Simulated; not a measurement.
Entries from a set of simulations; values are calculated unless marked as measured.

```json
{"subject": "InAg2Te4As, from a guessed structure to a relaxed one", "lattice_ang": [[-2.9817, 2.9817, 6.0292], [2.9817, -2.9817, 6.0292], [2.9817, 2.9817, -6.0292]], "atoms": [["Te", 0.2522, 0.2522, 0.0], ["Te", 0.5066, 0.0066, 0.5], ["Te", 0.7478, 0.7478, 0.0], ["Te", 0.9934, 0.4934, 0.5], ["In", 0.0, 0.0, 1.0], ["Ag", 0.25, 0.75, 0.5], ["Ag", 0.5, 0.5, 0.0], ["As", 0.75, 0.25, 0.5]], "method": "DFT, PBE, plane-wave PAW, files of the set soft_1, scalar-relativistic, no spin, cell and ions relaxed at zero pressure; PAW set soft_1", "program": "unnamed code", "settings": "cutoff 420 eV, 7×7×7 k-mesh, Fermi-Dirac occupations, smearing width 0.05 eV, PAW set soft 1", "cost": "1 run, 61 s in all on 4 threads of Arm Neoverse V2, shared host (the runs of this entry)", "notes": "Spin-orbit coupling is left out, which can matter for elements this heavy. The runs have no spin, and magnetism wasn’t tested.", "results": {"space_group_relaxed": "I-4m2", "conventional_cell": "a = 5.963, b = 5.963, c = 12.058 Å; α = 90.0°, β = 90.0°, γ = 90.0°", "volume_per_atom": "26.80 Å³ (guess 23.74)"}}
```

[Logs are printed without paths, hosts, clocks, repeated set-up lines and the standing remarks that a program may print on its own settings, such as how far it seeks lower states.]

[Hosts, paths, dates, database ids (printed as entryN), source tags and the programs' standing remarks are cut or masked in the printed files.]
